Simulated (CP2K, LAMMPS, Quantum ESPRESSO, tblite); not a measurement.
# Amorphous 83SiO2-17PbO (mol %) (150 atoms) in CP2K, part 2 of 3

Aim: run amorphous 83SiO2-17PbO (mol %) (150 atoms) in CP2K and see how near its forces come to a plane-wave reference.

Program: CP2K 2026.2; the method stands at each step. Banners, paths, timers and routine set-up lines are dropped from the logs unmarked, and long logs keep their key lines alone; longer cuts are marked.

So far. Step 2 (PBE, DZVP-MOLOPT-SR, 600/50 Ry, diagonalisation): Forces lie 11 % from the reference's. Step 3 (GFN1-xTB, OT DIIS): Against the first run (11 %), the force difference from the reference is 55 %; the model has changed, so this is no error of the program alone.

## (4) PBE, DZVP-MOLOPT (SR for Pb), 600/50 Ry, OT CG

Method: Kohn-Sham DFT, PBE, GTH-PBE pseudopotentials, Gaussian and plane waves, DZVP-MOLOPT-GTH, orbital transformation.

Contents of input.inp:

```
&GLOBAL
  PROJECT cell
  RUN_TYPE ENERGY_FORCE
  PRINT_LEVEL LOW
&END GLOBAL
&FORCE_EVAL
  METHOD QS
  STRESS_TENSOR ANALYTICAL
  &DFT
    BASIS_SET_FILE_NAME BASIS_MOLOPT
    POTENTIAL_FILE_NAME GTH_POTENTIALS
    &MGRID
      CUTOFF 600
      REL_CUTOFF 50
      NGRIDS 5
    &END MGRID
    &QS
      EPS_DEFAULT 1.0E-12
    &END QS
    &SCF
      SCF_GUESS ATOMIC
      EPS_SCF 1.0E-06
      MAX_SCF 30
      &OT
        MINIMIZER CG
        PRECONDITIONER FULL_ALL
        ENERGY_GAP 0.001
      &END OT
      &OUTER_SCF
        EPS_SCF 1.0E-06
        MAX_SCF 8
      &END OUTER_SCF
      &PRINT
        &RESTART OFF
        &END RESTART
      &END PRINT
    &END SCF
    &XC
      &XC_FUNCTIONAL PBE
      &END XC_FUNCTIONAL
    &END XC
    &PRINT
      &MULLIKEN ON
      &END MULLIKEN
      &HIRSHFELD ON
        SHAPE_FUNCTION DENSITY
      &END HIRSHFELD
      &MO_CUBES
        NHOMO 1
        NLUMO 4
        WRITE_CUBE F
      &END MO_CUBES
    &END PRINT
  &END DFT
  &SUBSYS
    &CELL
      A 12.94388 0.00000 0.00000
      B 0.00000 12.94388 0.00000
      C 0.00000 0.00000 12.94388
    &END CELL
    &TOPOLOGY
      COORD_FILE_NAME structure.xyz
      COORD_FILE_FORMAT XYZ
    &END TOPOLOGY
    &KIND Si
      BASIS_SET DZVP-MOLOPT-GTH-q4
      POTENTIAL GTH-PBE-q4
    &END KIND
    &KIND Pb
      BASIS_SET DZVP-MOLOPT-SR-GTH-q4
      POTENTIAL GTH-PBE-q4
    &END KIND
    &KIND O
      BASIS_SET DZVP-MOLOPT-GTH-q6
      POTENTIAL GTH-PBE-q6
    &END KIND
  &END SUBSYS
  &PRINT
    &FORCES ON
    &END FORCES
    &STRESS_TENSOR ON
    &END STRESS_TENSOR
  &END PRINT
&END FORCE_EVAL
```

Contents of structure.xyz:

```xyz
150

Si 9.14032 3.58817 4.47405
Si 10.70692 0.04233 1.77396
Si 5.51487 2.45727 0.44333
Si 11.01201 0.01566 4.89499
Si 12.75542 1.21064 7.05338
Si 12.17048 3.44954 3.49433
Si 9.50663 6.08220 2.86435
Si 1.46434 7.31562 7.69863
Si 4.93058 7.91441 0.51555
Si 5.55525 5.77362 4.31161
Si 11.60988 2.01692 10.79468
Si 0.36605 6.16388 10.34229
Si 2.37339 3.90607 10.54137
Si 3.08517 6.25254 2.42361
Si 11.61208 3.84278 8.10649
Si 0.89119 12.61989 1.34539
Si 6.66765 3.72318 9.57122
Si 1.71959 1.66924 3.65872
Si 11.07893 10.21609 11.21587
Si 8.77867 1.55844 6.63801
[... 126 atom lines left out ...]
O 4.04302 6.11288 3.76667
O 12.38936 0.38430 5.68042
O 8.53636 7.38914 2.49247
O 5.91574 6.92692 8.09497
```

Run with:

```sh
$ OMP_NUM_THREADS=1 mpirun -np 4 cp2k.psmp -i input.inp > output.txt
```

Numbers of over 12 decimals in the logs are rounded to 6 here.

The log of the run:

```text
CP2K| version string:                                       CP2K version 2026.2
 CP2K| Input file name                                                 input.inp
 GLOBAL| Basis set file name                                        BASIS_MOLOPT
 GLOBAL| Potential file name                                      GTH_POTENTIALS
[... lines left out ...]
  Total energy:                                             -1766.804608
[... lines left out ...]
  Step     Update method    Convergence         Total energy    Change
[... lines left out ...]
  *** SCF run converged in     8 steps ***
[... lines left out ...]
  Total energy:                                             -1767.135379
[... lines left out ...]
  outer SCF loop converged in   2 iterations or   74 steps
[... lines left out ...]
 Fermi Energy [eV] :    2.886313
[... lines left out ...]
 OT| Eigensolver reached convergence in 257 iterations
[... lines left out ...]
 ENERGY| Total FORCE_EVAL ( QS ) energy [hartree]          -1767.135379
[... lines left out ...]
 FORCES|      1 -5.68871746E-03  1.03078391E-02 -1.18521221E-02   1.67058628E-02
 FORCES|      2  2.71269643E-02 -8.71546672E-03  2.69245180E-02   3.92015462E-02
 FORCES|      3 -7.56324682E-03  2.61564617E-02  1.78703642E-02   3.25685909E-02
[...]
FORCES|    149  5.62128232E-03  1.93234019E-02 -3.39963310E-03   2.04095610E-02
 FORCES|    150 -3.51555176E-03  2.05137964E-02  4.99422063E-03   2.14036722E-02
 FORCES| Sum     3.55504716E-03  1.62565136E-02 -3.43991417E-02
 FORCES| Total atomic force                                       3.82127406E-02
 STRESS| Analytical stress tensor [bar]
 STRESS|                        x                   y                   z
 STRESS|      x       -4.52767481190E+03   5.34244354379E+03  -2.59427340988E+03
 STRESS|      y        5.34244354379E+03   3.96585710643E+03   1.02876794045E+04
 STRESS|      z       -2.59427340988E+03   1.02876794045E+04   1.16747257460E+04
 STRESS| 1/3 Trace                                             3.70430268018E+03
```

On 4 MPI ranks of Arm Neoverse V2, shared host.

Compared with the plane-wave run:

| Quantity | Value |
| --- | --- |
| r.m.s. force component | 0.8575 eV/Å |
| r.m.s. difference of force components | 104.3 meV/Å |
| longest difference of force vectors | 429.5 meV/Å |
| force difference over r.m.s. force | 11.62 % |
| slope of forces against the reference's | 0.9501 |
| correlation of force components | 0.994 |
| gap (highest filled to lowest empty level) | 1.79 eV |
| gap difference | -0.1414 eV |
| pressure | 0.3704 GPa |
| pressure difference | -0.6903 GPa |

Against the first run (11 %), the force difference from the reference is 12 % (74 SCF steps against 17).

The forces add up to 2.0 eV/Å instead of zero, usually a sign of too coarse a grid.

## (5) PBE, DZVP-MOLOPT-SR, 210/50 Ry, OT CG

Method: Kohn-Sham DFT, PBE, GTH-PBE pseudopotentials, Gaussian and plane waves, DZVP-MOLOPT-SR-GTH, orbital transformation.

input.inp: that of step 4 with these lines changed.

```diff
@@ -12,5 +12,4 @@
     &MGRID
-      CUTOFF 600
+      CUTOFF 210
       REL_CUTOFF 50
-      NGRIDS 5
     &END MGRID
@@ -65,3 +64,3 @@
     &KIND Si
-      BASIS_SET DZVP-MOLOPT-GTH-q4
+      BASIS_SET DZVP-MOLOPT-SR-GTH-q4
       POTENTIAL GTH-PBE-q4
@@ -73,3 +72,3 @@
     &KIND O
-      BASIS_SET DZVP-MOLOPT-GTH-q6
+      BASIS_SET DZVP-MOLOPT-SR-GTH-q6
       POTENTIAL GTH-PBE-q6
```

structure.xyz is that of step 4.

Run with:

```sh
$ OMP_NUM_THREADS=2 cp2k.psmp -i input.inp > output.txt
```

The log of the run:

```text
CP2K| version string:                                       CP2K version 2026.2
 CP2K| Input file name                                                 input.inp
 GLOBAL| Basis set file name                                        BASIS_MOLOPT
 GLOBAL| Potential file name                                      GTH_POTENTIALS
 GLOBAL| Run type                                                   ENERGY_FORCE
 GLOBAL| Total number of message passing processes                             1
 GLOBAL| Number of threads for this process                                    2
[... lines left out ...]
 Number of electrons:                                                        794
[... lines left out ...]
  Step     Update method    Convergence         Total energy    Change
[... lines left out ...]
  Total energy:                                             -1766.702781
[... lines left out ...]
  Step     Update method    Convergence         Total energy    Change
[... lines left out ...]
  *** SCF run converged in     8 steps ***
[... lines left out ...]
  Total energy:                                             -1766.889899
[... lines left out ...]
  outer SCF loop converged in   2 iterations or   74 steps
[... lines left out ...]
 Fermi Energy [eV] :    2.874073
  Using OT eigensolver for additional unoccupied orbitals spin            1
  Lowest Eigenvalues of the unoccupied subspace spin            1
 OT| Eigensolver reached convergence in 243 iterations
       0.17113812      0.17233636      0.18138483      0.18302766
 HOMO - LUMO gap [eV] :    1.782832
 ENERGY| Total FORCE_EVAL ( QS ) energy [hartree]          -1766.889899
 FORCES| Atomic forces [hartree/bohr]
 FORCES|   Atom     x               y               z               |f|
 FORCES|      1 -6.16221412E-03  1.12475645E-02 -1.16310358E-02   1.73136243E-02
 FORCES|      2  2.66721184E-02 -8.64850851E-03  2.57150930E-02   3.80455596E-02
 FORCES|      3 -7.62977679E-03  2.63047221E-02  1.62401121E-02   3.18416887E-02
[...]
FORCES|    149  5.21884779E-03  2.19325688E-02 -4.80829933E-03   2.30519780E-02
 FORCES|    150 -1.39002697E-03  1.29341667E-02  5.68685376E-03   1.41973642E-02
 FORCES| Sum     4.13366261E-03  4.07538053E-02  3.69201364E-02
 FORCES| Total atomic force                                       5.51457730E-02
 STRESS| Analytical stress tensor [bar]
 STRESS|                        x                   y                   z
 STRESS|      x        4.59566540263E+03   5.26000271321E+03  -2.45939712696E+03
 STRESS|      y        5.26000271321E+03   1.35308314490E+04   1.00914357295E+04
 STRESS|      z       -2.45939712696E+03   1.00914357295E+04   2.03066897875E+04
 STRESS| 1/3 Trace                                             1.28110622131E+04
```

Hardware: 2 threads.

Compared with the plane-wave run:

- r.m.s. force component: 0.8949 eV/Å
- r.m.s. difference of force components: 175.3 meV/Å
- longest difference of force vectors: 664.5 meV/Å
- force difference over r.m.s. force: 19.54 %
- slope of forces against the reference's: 0.9785
- correlation of force components: 0.9809
- gap (highest filled to lowest empty level): 1.783 eV
- gap difference: -0.1482 eV
- pressure: 1.281 GPa
- pressure difference: 0.2204 GPa
- energy less the same-level run's: -11.98 meV/atom
- r.m.s. force difference from the same-level run: 153.1 meV/Å

This is a coarse setting, run to see what it loses.

Against the first run (11 %), the force difference from the reference is 20 % (74 SCF steps against 17).

The forces add up to 2.8 eV/Å instead of zero, usually a sign of too coarse a grid.

## (6) PBE, DZVP-MOLOPT-SR, 600/20 Ry, OT CG

Method: Kohn-Sham DFT, PBE, GTH-PBE pseudopotentials, Gaussian and plane waves, DZVP-MOLOPT-SR-GTH, orbital transformation.

input.inp: that of step 5 with these lines changed.

```diff
@@ -12,4 +12,5 @@
     &MGRID
-      CUTOFF 210
-      REL_CUTOFF 50
+      CUTOFF 600
+      REL_CUTOFF 20
+      NGRIDS 5
     &END MGRID
```

structure.xyz is that of step 5.

Run with:

```sh
$ OMP_NUM_THREADS=1 mpirun -np 4 cp2k.psmp -i input.inp > output.txt
```

The log of the run:

```text
CP2K| version string:                                       CP2K version 2026.2
 CP2K| Input file name                                                 input.inp
 GLOBAL| Basis set file name                                        BASIS_MOLOPT
 GLOBAL| Potential file name                                      GTH_POTENTIALS
 GLOBAL| Run type                                                   ENERGY_FORCE
 GLOBAL| Total number of message passing processes                             4
 GLOBAL| Number of threads for this process                                    1
 TOTAL NUMBERS AND MAXIMUM NUMBERS
  Total number of            - Atomic kinds:                                   3
                             - Atoms:                                        150
[... lines left out ...]
 Number of electrons:                                                        794
[... lines left out ...]
  Step     Update method    Convergence         Total energy    Change
[... lines left out ...]
  Total energy:                                             -1766.689689
[... lines left out ...]
  Step     Update method    Convergence         Total energy    Change
[... lines left out ...]
  *** SCF run converged in     8 steps ***
[... lines left out ...]
  Total energy:                                             -1766.891574
[... lines left out ...]
  outer SCF loop converged in   2 iterations or   74 steps
[... lines left out ...]
  Total Charge                                                           -0.000
 !-----------------------------------------------------------------------------!
  Eigenvalues of the occupied subspace spin            1
      -0.68608778     -0.68203936     -0.67522788     -0.67412083
      -0.67192904     -0.67032594     -0.66660951     -0.66583853
      -0.66152428     -0.66021278     -0.65932485     -0.65671170
[...]
0.08721178      0.08749643      0.09317009      0.10099898
       0.10576844
 Fermi Energy [eV] :    2.878106
  Using OT eigensolver for additional unoccupied orbitals spin            1
  Lowest Eigenvalues of the unoccupied subspace spin            1
 OT| Eigensolver reached convergence in 287 iterations
       0.17128885      0.17253043      0.18155417      0.18329042
 HOMO - LUMO gap [eV] :    1.782901
 ENERGY| Total FORCE_EVAL ( QS ) energy [hartree]          -1766.891574
 FORCES| Atomic forces [hartree/bohr]
 FORCES|   Atom     x               y               z               |f|
 FORCES|      1 -6.11609521E-03  1.12504289E-02 -1.19442307E-02   1.75112369E-02
 FORCES|      2  2.67010287E-02 -8.56770657E-03  2.54475686E-02   3.78672586E-02
 FORCES|      3 -7.80412382E-03  2.63529507E-02  1.62618529E-02   3.19347808E-02
[...]
FORCES|    149  9.52452784E-03  1.76654482E-02 -5.63685436E-03   2.08460744E-02
 FORCES|    150 -9.62791675E-04  2.44719241E-02  6.01483229E-03   2.52186487E-02
 FORCES| Sum    -7.52909306E-03  3.22273626E-02 -7.15307306E-02
 FORCES| Total atomic force                                       7.88158332E-02
 STRESS| Analytical stress tensor [bar]
 STRESS|                        x                   y                   z
 STRESS|      x        8.03435218384E+03   5.30507228959E+03  -2.42739234332E+03
 STRESS|      y        5.30507228959E+03   1.75507816851E+04   1.01652423290E+04
 STRESS|      z       -2.42739234332E+03   1.01652423290E+04   2.49525529661E+04
 STRESS| 1/3 Trace                                             1.68458956117E+04
```

Compared with the plane-wave run:

| Property | Result |
| --- | --- |
| r.m.s. force component | 0.8815 eV/Å |
| r.m.s. difference of force components | 131.1 meV/Å |
| longest difference of force vectors | 457.2 meV/Å |
| force difference over r.m.s. force | 14.61 % |
| slope of forces against the reference's | 0.9721 |
| correlation of force components | 0.9893 |
| gap (highest filled to lowest empty level) | 1.783 eV |
| gap difference | -0.1481 eV |
| pressure | 1.685 GPa |
| pressure difference | 0.6239 GPa |
| energy less the same-level run's | -12.29 meV/atom |
| r.m.s. force difference from the same-level run | 86.42 meV/Å |

This is a coarse setting, run to see what it loses.

Against the first run (11 %), the force difference from the reference is 15 % (74 SCF steps against 17).

The forces add up to 4.1 eV/Å instead of zero, usually a sign of too coarse a grid.

(Part 2 of 3 ends here.)

[Also dropped from logs without a mark: logging warnings of Python, and SIESTA's first energy breakdown and zero terms.]

[Logs are printed without paths, hosts, clocks, repeated set-up lines and the standing remarks that a program may print on its own settings, such as how far it seeks lower states.]

[Hosts, paths, dates, database ids (printed as entryN), source tags and the programs' standing remarks are cut or masked in the printed files.]

[This study's Quantum ESPRESSO runs used version 7.5.]
